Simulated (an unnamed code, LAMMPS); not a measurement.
# How settings change the result for liquid tetrahydrofuran at 320 K (91 atoms), part 2 of 3

One fixed geometry of liquid tetrahydrofuran at 320 K (91 atoms) is solved on a ladder of settings. A setting counts as converged where the r.m.s. difference of forces stays under 1 % of the r.m.s. force.

unnamed code; Kohn-Sham DFT, PBE+D4, PAW (set soft_2), plane waves.

The cell: 28 C, 7 O and 56 H. The network of contacts between molecules at the start is that of the classical potential that made the cell. The density was typed from a rule of thumb and may lie off the real one at this temperature. Sampling is at Γ alone, for a cell whose shortest periodic width is 10 Å.

So far. Step 4 (Cutoff 500 eV): Forces differ from the reference by 5.5 meV/Å r.m.s., 0.65 % of their size, within a tolerance of 1 %; the energy by -2.7 meV/atom.

**5. Functional LDA (no dispersion)**

LDA has no gradient correction and tends to overbind. Besides, the dispersion term is dropped.

This step: Kohn-Sham DFT, LDA, PAW (set soft_2), plane waves (unnamed code).

input.yaml

```yaml
crystal:
  lattice:
    - [9.80193, 0.0, 0.0]
    - [0.0, 9.80193, 0.0]
    - [0.0, 0.0, 9.80193]
  atoms:
    [... the 91 atom lines of step 3 ...]
kpoints:
  mp_grid: { grid: [1, 1, 1] }
hamiltonian:
  xc: lda
scf:
  occupations: { method: fixed }
output:
  forces: true
  stress: true
  populations: true
  dos:
    method: { smearing: { sigma: 0.1 } }
    de: 0.1
    projected: { site_lists: { C: [C], H: [H], O: [O] } }
  eigenvalues: true
```

On the command line:

```console
$ dft run input.yaml --threads 4 --pin off --max-ram 8192MiB --backend cpu --events-out ev --progress --plain --runs-dir out
```

Numbers of over 12 decimals in the logs are rounded to 6 here.

Log:

```text
[...]
Crystal: 91 atoms, lattice volume = 941.748 Å³
Basis set: ecut = 420 eV, 18349 PW (Γ)
Bands: 196, of which v1, the nominal top of the filled ones, is band 105 counted from 1 (104 counted from 0)
Symmetry: 1 space group operations
[...]
k-points: 1
[...]
SCF iter   1: F=—  HF=-11561.847808 eV  |F-HF|=—  |Δ(HF+E_count)|=         —  Δρ=8.63e-3  dr2=7.01e-1  ethr=1.77e-3  ⟨swp⟩=5.0  Hψ=678  notcnv=0  defer=88
[...]
SCF iter   9: F=—  HF=-11561.634829 eV  |F-HF|=—  |Δ(HF+E_count)|=   1.08e-6  Δρ=3.63e-6  dr2=1.70e-7  ethr=8.30e-10  ⟨swp⟩=2.0  Hψ=214  notcnv=0  defer=88
SCF iter  10: F=-11561.634830 eV  HF=-11561.634830 eV  |F-HF|=7.17e-8  |Δ(HF+E_count)|=   3.47e-7  Δρ=1.08e-6  dr2=1.97e-8  ethr=4.76e-11  ⟨swp⟩=17.0  Hψ=1413  notcnv=0
SCF 1 converged in 10 iterations: F = -11561.634830 eV  dr2 = 1.97e-8
[...]
SCF converged after 10 iterations
Free energy (F): -11561.634830 eV
[...]
Internal energy: -11561.634830 eV  (E = F + TS)
E sigma→0 (E₀):  -11561.634830 eV
Fermi energy:    -1.153924 eV
[...]
Σ components = -11561.634830   (vs F -11561.634830, Δ=0.00e0)
--- Forces (eV/Å), atoms counted from 1 ---
  atom   1  C      0.67563283     0.74291061     0.43204184
  atom   2  C     -0.05825426    -0.02729691     0.38787348
  atom   3  C      0.34113761    -1.33053113    -0.26541974
  atom   4  O      0.35279870    -0.77425036     0.46705202
[...]
atom  91  H      0.59755379    -0.03542484    -0.00911068
  max |Σ_I F_I| component: 3.69e-5 eV/Å
--- Stress (GPa, compression-positive) ---
        2.573109      -1.112993       0.644542
       -1.112993       1.604963      -0.479465
        0.644542      -0.479465       1.755752
  P = ⅓ Tr σ = 1.9779 GPa (19.779 kbar)
--- Band table (eV) ---
[...]
--- Löwdin populations: 91 sites ---
  site symbol       q [e]
     0      C      4.3105
     1      C      4.3059
     2      C      4.0719
[...]
90      H      0.8203
  spilling = 0.012005 (of n_electrons = 210.000000)
```

Wall time 5.2 s (4 threads of Arm Neoverse V2, shared host); peak memory 0.83 GiB; 19 s of CPU time.

Keys that differ from the reference: hamiltonian.dispersion removed and hamiltonian.xc = "lda".

Forces differ from the reference by 285 meV/Å r.m.s., 34 % of their size; the pressure by -1.6 GPa and the gap by -0.29 eV.

**6. Support functions medium**

With localised support functions most steps grow linearly with size, though the diagonalisation grows faster unless the density matrix is cut; this run measures error and cost at this size. Besides, the program derives a nominal cutoff of 464 eV for this run, against the reference's 420.

This step: Kohn-Sham DFT, PBE+D4, PAW (set soft_2), localised support functions (medium) (unnamed code).

input.yaml, the sections that differ from step 5:

```yaml
hamiltonian:
  xc: pbe
  dispersion: d4
scf:
  occupations: { method: fixed }
  eigensolver: { kind: { support_functions: { accuracy: medium } } }
  max_iter: 150
output:
  forces: true
  stress: true
  populations: true
  dos:
    method: { smearing: { sigma: 0.08 } }
    de: 0.1
    projected: { site_lists: { C: [C], H: [H], O: [O] } }
  eigenvalues: true
# crystal, kpoints: as in step 5
```

Log:

```text
Warning: scf.eigensolver.kind.support_functions: disabling space-group detection — the functions' gradient is summed over unrotated k-points, so no spatial operation reduces the k-mesh or symmetrises the density; time reversal is kept, so that k and −k are solved as one point where they differ and the mesh holds both, and exact exchange and, on two spinor components, a DFT+U term hold to it where the run has them: [...]
Warning: basis.ecutwfc = 464 eV, auto-derived: no grid that the accuracy of the support functions lays serves the files at the lower one that their records recommend; a deck with other species or settings can derive another value
settings of this run that can trade accuracy for cost: scf.eigensolver.kind.support_functions [...]
[...]
Crystal: 91 atoms, lattice volume = 941.748 Å³
Basis set: ecut = 464 eV, 21367 PW (Γ), exchange–correlation on 144×144×144 points (8 copies of the dense FFT grid, shifted against one another)
Bands: 126, of which v1, the nominal top of the filled ones, is band 105 counted from 1 (104 counted from 0)
Symmetry: 1 space group operations
k-points: 1
[...]
SCF iter   1: F=—  HF=-11927.897309 eV  |F-HF|=—  |Δ(HF+E_count)|=         —  Δρ=1.19e-1  dr2=1.42e2  ethr=1.00e-1
[...]
SCF iter  12: F=—  HF=-11892.248913 eV  |F-HF|=—  |Δ(HF+E_count)|=   4.44e-4  Δρ=1.40e-5  dr2=2.28e-6  ethr=4.02e-9  κ⁻¹=4.0e-5(r=7)
SCF iter  13: F=-11892.249562 eV  HF=-11892.249562 eV  |F-HF|=3.11e-7  |Δ(HF+E_count)|=   6.49e-4  Δρ=8.19e-6  dr2=7.30e-7  ethr=1.09e-9
SCF 1 converged in 13 iterations: F = -11892.253517 eV  dr2 = 7.30e-7
[...]
output.dos: on the support functions the solved levels are converged up to 6.172 eV from the Fermi level, so that the curves end at 5.715 eV, below the run's highest bands: a larger scf.n_extra_bands or scf.max_iter (beside forces or a stress its default or more) can extend them
SCF converged after 13 iterations
Stability not checked: this state was not tested for a lower state beside it, because the mixer in use, unlike msr1, does not test its closes by its own steps (another_mixer; see scf.mixing.algorithm and scf.lower_state_search)
Free energy (F): -11892.253517 eV
[...]
Internal energy: -11892.253517 eV  (E = F + TS)
E sigma→0 (E₀):  -11892.253517 eV
Fermi energy:    -1.000307 eV
[...]
Σ components = -11892.253517   (vs F -11892.253517, Δ=0.00e0)
--- Forces (eV/Å), atoms counted from 1 ---
  atom   1  C      0.79574920     0.55811757    -0.31687336
  atom   2  C     -0.60947776     0.38642519     0.18269813
  atom   3  C      0.54361149    -0.59712220     0.01149297
  atom   4  O      0.66377868    -0.98607069     1.13771854
[...]
atom  91  H      0.75059567     0.02256354     0.03854230
  max |Σ_I F_I| component: 2.10e-3 eV/Å
--- Stress (GPa, compression-positive) ---
        4.035824      -1.744766       0.711317
       -1.744763       3.040672      -0.153192
        0.711316      -0.153189       3.628546
  P = ⅓ Tr σ = 3.5683 GPa (35.683 kbar)
--- Band table (eV) ---
[...]
--- Löwdin populations: 91 sites ---
  site symbol       q [e]
     0      C      4.2891
     1      C      4.2836
     2      C      4.0465
[...]
90      H      0.8273
  spilling = 0.013346 (of n_electrons = 210.000000)
[...]
```

Wall time 61 s (4 threads); peak memory 1.7 GiB; 3.9 min of CPU time.

The program notes that the band table was not solved further than the SCF left it and it switched symmetry off.

Keys that differ from the reference: support_functions.accuracy = "medium" and scf.max_iter = 150.

Forces differ from the reference by 6.3 meV/Å r.m.s., 0.75 % of their size, within a tolerance of 1 %; the energy by -3.9 meV/atom and the pressure by -0.023 GPa. It took 61 s and 13 cycles; the reference's time can't be set against it, since the two runs asked for unlike analyses.

**7. Cutoff 350 eV**

The basis is cut, and this run measures the price in accuracy. It goes from 420 to 350 eV.

This step: Kohn-Sham DFT, PBE+D4, PAW (set soft_2), plane waves (unnamed code).

input.yaml, as its differences from that of step 6:

```diff
@@ -14,4 +14,2 @@
   occupations: { method: fixed }
-  eigensolver: { kind: { support_functions: { accuracy: medium } } }
-  max_iter: 150
 output:
@@ -25 +23,3 @@
   eigenvalues: true
+basis:
+  ecutwfc: "350 eV"
```

Log:

```text
Warning: basis.ecutwfc = 350 eV is below the records' recommended 420 eV, and the density's cutoff is lower with it unless basis.ecutrho_ratio is high enough to keep the records' density cutoff: compare with a run at a higher cutoff
[...]
Crystal: 91 atoms, lattice volume = 941.748 Å³
Basis set: ecut = 350 eV, 13949 PW (Γ), exchange–correlation on 120×120×120 points (8 copies of the dense FFT grid, shifted against one another)
Bands: 196, of which v1, the nominal top of the filled ones, is band 105 counted from 1 (104 counted from 0)
Symmetry: 1 space group operations
[...]
k-points: 1
[...]
SCF iter   1: F=—  HF=-11890.089690 eV  |F-HF|=—  |Δ(HF+E_count)|=         —  Δρ=6.52e-3  dr2=5.36e-1  ethr=1.77e-3  ⟨swp⟩=5.0  Hψ=678  notcnv=0  defer=88
[...]
SCF iter   8: F=—  HF=-11890.010198 eV  |F-HF|=—  |Δ(HF+E_count)|=   4.41e-6  Δρ=7.52e-6  dr2=7.48e-7  ethr=4.09e-9  ⟨swp⟩=2.0  Hψ=215  notcnv=0  defer=89
SCF iter   9: F=-11890.010197 eV  HF=-11890.010197 eV  |F-HF|=9.90e-8  |Δ(HF+E_count)|=   6.98e-7  Δρ=2.39e-6  dr2=8.49e-8  ethr=4.76e-11  ⟨swp⟩=16.0  Hψ=1482  notcnv=0
SCF 1 converged in 9 iterations: F = -11890.010197 eV  dr2 = 8.49e-8
[...]
SCF converged after 9 iterations
Free energy (F): -11890.010197 eV
[...]
Internal energy: -11890.010197 eV  (E = F + TS)
E sigma→0 (E₀):  -11890.010197 eV
Fermi energy:    -0.994519 eV
[...]
Σ components = -11890.010197   (vs F -11890.010197, Δ=0.00e0)
--- Forces (eV/Å), atoms counted from 1 ---
  atom   1  C      0.78245330     0.57663007    -0.25540868
  atom   2  C     -0.54971724     0.35776885     0.19590947
  atom   3  C      0.49990077    -0.62033210    -0.04430544
  atom   4  O      0.68085688    -0.99476071     1.17320728
[...]
atom  91  H      0.70478716     0.00260727     0.02945962
  max |Σ_I F_I| component: 1.69e-4 eV/Å
--- Stress (GPa, compression-positive) ---
        4.206688      -1.699781       0.711425
       -1.699781       3.224270      -0.174467
        0.711424      -0.174468       3.757422
  P = ⅓ Tr σ = 3.7295 GPa (37.295 kbar)
--- Band table (eV) ---
[...]
--- Löwdin populations: 91 sites ---
  site symbol       q [e]
     0      C      4.2898
     1      C      4.2842
     2      C      4.0463
[...]
90      H      0.8269
  spilling = 0.013317 (of n_electrons = 210.000000)
```

It took 6.1 s on 4 threads; peak memory 0.73 GiB; 22 s of CPU time.

The program notes that the cutoff lies under the one recommended for these potentials.

Forces differ from the reference by 25 meV/Å r.m.s., 3.0 % of their size, over a tolerance of 1 %; the energy by +21 meV/atom and the pressure by +0.14 GPa.

**8. The ladder side by side**

Differences are against the plane-wave reference (Kohn-Sham DFT, PBE+D4, PAW (set soft_2), plane waves), whose r.m.s. force component is 0.844 eV/Å. Energies are set beside the reference only for runs with its functional, potentials and electron count. The program adds a Pulay correction for the finite basis to its stress, so pressure follows the cutoff otherwise than in a code without one. Times are for 4 threads of Arm Neoverse V2, shared host. The reference's time includes grids, which some other runs skip.

```csv
run,"Δ force, r.m.s. (meV/Å)",share of r.m.s. force (%),Δ energy (meV/atom),Δ pressure (GPa),Δ gap (eV),cycles,time,host memory (GiB)
reference,-,-,-,-,-,9,7.9 s,0.92
cutoff 500 eV,5.47,0.649,-2.67,-0.0093,6.0e-4,9,8.2 s,1.0
functional LDA (no dispersion),285,33.7,-,-1.61,-0.288,10,5.2 s,0.83
support functions medium,6.33,0.750,-3.85,-0.0234,3.0e-4,13,61 s,1.7
cutoff 350 eV,25.3,3.00,20.8,0.138,-0.0046,9,6.1 s,0.73
```

**9. What the reference run shows**

With the settings judged, the reference run is read for its physics.

Length of the force by element:

```
element  coordination  atoms  mean length of the force (eV/Å)  spread  least  most
      C           all     28                             1.69   0.732  0.732  3.46
      H           all     56                             1.05   0.656  0.195  3.24
      O           all      7                             1.29   0.545  0.485  2.05
```

Löwdin charges by element (they lack the spilled electrons, 0.031 e an atom on average):

| element | coordination | atoms | mean charge (e) | spread | least | most |
| --- | --- | --- | --- | --- | --- | --- |
| C | all | 28 | -0.172 | 0.116 | -0.316 | -0.0369 |
| H | all | 56 | 0.181 | 0.0175 | 0.140 | 0.219 |
| O | all | 7 | -0.360 | 0.0073 | -0.368 | -0.348 |

States in the cell by windows of 1 eV, zero at the Fermi level; the larger projections on atomic orbitals stand beside the total:

| from (eV) | to (eV) | total | C p | H s | O p | C s |
| --- | --- | --- | --- | --- | --- | --- |
| -18 | -15 | 0.0 | 0.0 | 0.0 | 0.0 | 0.0 |
| -15 | -14 | 13.5 | 2.5 | 2.4 | 0.1 | 7.2 |
| -14 | -13 | 0.6 | 0.1 | 0.1 | 0.0 | 0.3 |
| -13 | -12 | 13.9 | 1.3 | 2.9 | 1.9 | 7.6 |
| -12 | -10 | 0.0 | 0.0 | 0.0 | 0.0 | 0.0 |
| -10 | -9 | 17.9 | 5.7 | 4.6 | 1.5 | 5.3 |
| -9 | -8 | 10.1 | 3.2 | 2.7 | 0.6 | 3.0 |
| -8 | -7 | 8.0 | 5.0 | 1.6 | 1.0 | 0.1 |
| -7 | -6 | 20.0 | 12.0 | 4.1 | 2.8 | 0.3 |
| -6 | -5 | 14.3 | 7.6 | 3.6 | 2.5 | 0.4 |
| -5 | -4 | 25.4 | 14.1 | 7.0 | 3.7 | 0.3 |
| -4 | -3 | 14.7 | 9.7 | 3.1 | 1.6 | 0.2 |
| -3 | -2 | 36.0 | 20.8 | 9.3 | 4.8 | 0.3 |
| -2 | -1 | 7.6 | 3.2 | 1.0 | 2.8 | 0.1 |
| -1 | 0 | 9.9 | 1.0 | 2.0 | 6.7 | 0.0 |
| 0 | 1 | 4.1 | 0.4 | 0.8 | 2.8 | 0.0 |
| 1 | 4 | 0.0 | 0.0 | 0.0 | 0.0 | 0.0 |
| 4 | 5 | 2.2 | 0.3 | 1.0 | 0.0 | 0.4 |

The curve was stored every 0.10 eV, coarse against its broadening of 0.08 eV, so these counts are rough.

With fixed occupations the program's Fermi level is the highest filled level; weight inside the gap is the broadening of levels at its edges.

Between -21 and -18 eV lie 14 more states.

The levels nearest the highest filled one (over half full), pooled over k-points and spins:

```csv
level less the highest filled one (eV),occupation
-0.178,2
-0.106,2
-0.0742,2
-0.049,2
-0.0357,2
0,2
4.29,0
5.04,0
5.18,0
5.31,0
5.36,0
5.55,0
```

Valence density in the ac plane at fractional y = 0.282, with atoms of C and H and O within 0.2 Å of it. It is the smooth field of the valence electrons, not physical close to the nuclei.

Ten steps, logarithmic in the rise over the least value, from '_' (0.0 e/Å³) to '@' (5.4 e/Å³), each cell a mean:
```
..........______________________........::--::::........
______________________________......::--==++++==--....__
______........________________......::==**####++==::..__
____::--====--..________________....::==**####**==--..__
__..--**%%%%**--::............____..::==**##**++--::..__
__::++%%@@@@##++------------::..__..--++**##**==--..____
__::==##@@@@##++++++++++++==::....::==**######++--..____
__..--++****++++**####****==::....::==**######**++::..__
____..::------==++######**==::..__..--==++**####++--..__
________....::--==++**####==::..____..::--====++==::____
____________....::--++####++::__________....::::..______
________________....--====--..__________________________
____________________........____________________________
____....::::....________________________________________
....::--====--::....________________________________....
::::--==****++==--::..____________________________....::
------==**####**++--::..__________________________..::--
--======++**######++--..__________________________....::
==++++====++**######++::____________________________..--
++****++====++++****==::__________________________..::==
######**++----------::..________________________..--++**
######**==::........____________________________..==**##
++++++++--::____________________________________..--++**
--------::..______________________________..____....::--
```
Columns run along a (9.8 Å), rows up along c (9.8 Å). Atoms in or near the plane, at fractional coordinates: C at (0.75, 0.70), H at (0.83, 0.63), C at (0.05, 0.12), H at (0.95, 0.08), H at (0.33, 0.20), O at (0.16, 0.75), H at (0.43, 0.55).

(Part 2 of 3 ends here.)

[Logs are printed without paths, hosts, clocks, repeated set-up lines and the standing remarks that a program may print on its own settings, such as how far it seeks lower states.]

[Hosts, paths, dates, database ids (printed as entryN), source tags and the programs' standing remarks are cut or masked in the printed files.]
